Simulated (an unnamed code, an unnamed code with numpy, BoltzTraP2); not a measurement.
# NaLuSe2 (invented, CuAu-ordered zincblende type): |S| of electrons against n = N_ionised, fitted and tested on a withheld row

System: NaLuSe2 (invented, CuAu-ordered zincblende type), 1 Na, 1 Lu and 2 Se in the cell, space group P-4m2. Cell as run: a = 4.315, b = 4.315, c = 6.851 Å, angles 90.0, 90.0, 90.0°, 4 atoms. From the study “What limits the mobility in NaLuSe2 (invented, CuAu-ordered zincblende type)”.

Method: DFT PBEsol, scalar-relativistic, plane waves, PAW (unnamed code). Settings shared by all rows: cutoff 420 eV. The relaxation-time mobilities include in-scattering, computed again from the inputs after a first pass without it. The continuum model cannot tell whether a carrier traps itself on a few atoms, as holes do in many halides and oxides. Two models stand side by side: the polaron model dresses the carrier and counts polar modes alone, while the relaxation-time model keeps the bare mass and adds acoustic and impurity scattering, so their mobilities need not agree. Hellwarth's formula also reads low where kT is well under the phonon energy, by about 3kT/2ħω. These are closed-form models on parabolic, isotropic bands, good for trends.

Parabolic valleys; elastic rates added, polar scattering with in-scattering (Rode's ladder).

The table, with one value held back:

| n = N_ionised (cm⁻³) | \|S\| of electrons (μV/K) |
| --- | --- |
| 1.000e15 | 937 |
| 1.000e16 | 741 |
| 1.000e17 | ? |
| 1.000e18 | 372 |
| 1.000e19 | 192 |
| 1.000e20 | 62 |

**Question.** What |S| of electrons should the row at n = N_ionised = 1.000e17 cm⁻³ hold? Fit a suitable law to the other rows.

**Law.** For a non-degenerate semiconductor the Seebeck coefficient moves by (k/e) ln 10 = 198 μV/K for each decade of carriers, a straight line in log10 n. Only rows with |S| over 200 μV/K (a picked bound, near the onset of degeneracy) and past any maximum of |S| are used. In symbols, S = c0 + c1 log10 n, with |S| of electrons in μV/K.

**Fit.** Least squares on 3 rows: the means are 16.3333 for log10 n and 683.333 for the value; the sums about the means are Sxx = 4.66667 and Sxy = -876.333. So c1 = Sxy/Sxx = -187.79 and c0 = 683.333 − c1 × 16.3333 = 3750.5.

| n = N_ionised (cm⁻³) | log10 n | computed | fit | computed − fit |
| --- | --- | --- | --- | --- |
| 1.000e15 | 15 | 937 | 933.7 | 3.3 |
| 1.000e16 | 16 | 741 | 745.9 | -4.9 |
| 1.000e18 | 18 | 372 | 370.3 | 1.7 |

The slope is -188 μV/K a decade, 95 % of the non-degenerate 198.

**Prediction.** At n = N_ionised = 1.000e17 cm⁻³, log10 n = 17, so the law predicts 558.1 μV/K. The computed value is 552 μV/K, 6.1 below the prediction (1.1 % of it). The row lies between fitted rows, so this is an interpolation.

Wall times in the study that this comes from, which may hold more runs than are used here (PBEsol, NaLuSe2, 4 atoms), all on 2 threads of Arm Neoverse V1, shared host:

| program | run | k-mesh | cutoff | dense mesh | runs | wall time |
| --- | --- | --- | --- | --- | --- | --- |
| unnamed code | SCF | 4×4×4 | 420 eV | – | 1 | 8.8 s |
| unnamed code | cell relaxation | 4×4×4 | 420 eV | – | 1 | 45 s |
| unnamed code | cell relaxation | 6×6×4 | 420 eV | – | 2 | 28 to 83 s each |
| unnamed code | SCF | 6×6×4 | 420 eV | – | 1 | 12 s |
| unnamed code | SCF, dense-mesh levels and bands, from a saved state | 6×6×4 | 420 eV | 14×14×8 | 1 | 90 s |
| unnamed code | SCF and states at listed k-points, from a saved state | 6×6×4 | 420 eV | – | 1 | 87 s |
| BoltzTraP2 | BoltzTraP2 interpolation and integration | – | – | 14×14×8 | 1 | 6.2 s |
| unnamed code | relaxation of atoms and states at listed k-points | 4×4×4 | 420 eV | – | 6 | 25 to 51 s each |
| unnamed code | DFPT phonons | 6×6×4 | 420 eV | – | 1 | 8.2 min |

[Hosts, paths, dates, database ids (printed as entryN), source tags and the programs' standing remarks are cut or masked in the printed files.]
